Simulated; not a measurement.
## 1T-SnSSe 4 layers, AA: dipole of the cell against applied field, fitted and tested on a withheld row

System: 1T-SnSSe 4 layers, AA, 4 Se, 4 Sn and 4 S in the cell. Cell as run: a = 3.752, b = 3.752, c = 38.816 Å, angles 90.0, 90.0, 120.0°, 12 atoms. From the study “4-layer 1T-SnSSe (AA) in a perpendicular field”.

Method: plane-wave DFT, PBE-D3(BJ), built-in PAW; response to a field along the normal, atoms held. The program's warnings: xc potential rough in thin density. Semilocal functionals give gaps that are too small, and excitons are not included. Spin-orbit coupling is left out, which matters for the bands of elements this heavy.

Computed values, one withheld:

| applied field (V/Å) | dipole of the cell (e·Å) |
| --- | --- |
| -0.1 | -0.2013 |
| 0 | -0.0607 |
| 0.1 | 0.0806 |
| 0.2 | ? |
| 0.3 | 0.3754 |

**Question.** What dipole of the cell should the row at applied field = 0.2 V/Å hold? Fit a suitable law to the other rows.

**Law.** In a weak field the induced dipole is proportional to the field, so the points should lie on a straight line whose intercept is the permanent dipole. In symbols, p = c0 + c1 F, with dipole of the cell in e·Å.

**Fit.** Least squares on 4 rows: the means are 0.075 for F and 0.0485 for the value; the sums about the means are Sxx = 0.0875 and Sxy = 0.12626. So c1 = Sxy/Sxx = 1.44297 and c0 = 0.0485 − c1 × 0.075 = -0.059723.

```
applied field (V/Å)  computed       fit  computed − fit
               -0.1   -0.2013  -0.20402         0.00272
                  0   -0.0607  -0.05972        -0.00098
                0.1    0.0806   0.08457        -0.00397
                0.3    0.3754   0.37317         0.00223
```

The slope, 1.44 e Å²/V, is the response of the cell; times 14.40 eV Å it is a polarisability volume α of 20.8 Å³. Over the cell's area of 12.19 Å², 4πα/A = 21.4 Å, which in a slab model is d (1 − 1/ε).

**Prediction.** At applied field = 0.2 V/Å the law predicts 0.22887 e·Å. The computed value is 0.2259 e·Å, 0.00297 below the prediction (1.3 % of it). The row lies between fitted rows, so this is an interpolation. The miss is about equal to the rms residual of the fit, 0.00270.

Wall times in the study that this comes from, which may hold more runs than are used here (PBE-D3(BJ), SnSeS, 12 atoms, k-mesh 12×12×1, cutoff 420 eV), all on 4 threads of Intel Xeon at 2.50GHz (Skylake/Cascade Lake), shared host:

| run | runs | wall time |
| --- | --- | --- |
| SCF, bands and DOS | 1 | 94 s |
| SCF and bands | 4 | 93 s to 1.9 min each |

[Logs are printed without paths, hosts, clocks, repeated set-up lines and the standing remarks that a program may print on its own settings, such as how far it seeks lower states.]

[Hosts, paths, dates, database ids (printed as entryN), source tags and the programs' standing remarks are cut or masked in the printed files.]

[Maps of the electrostatic potential energy from the program leave out the sawtooth potential of an applied field or a dipole correction, so their vacuum need not be flat; planar profiles and work functions include it.]
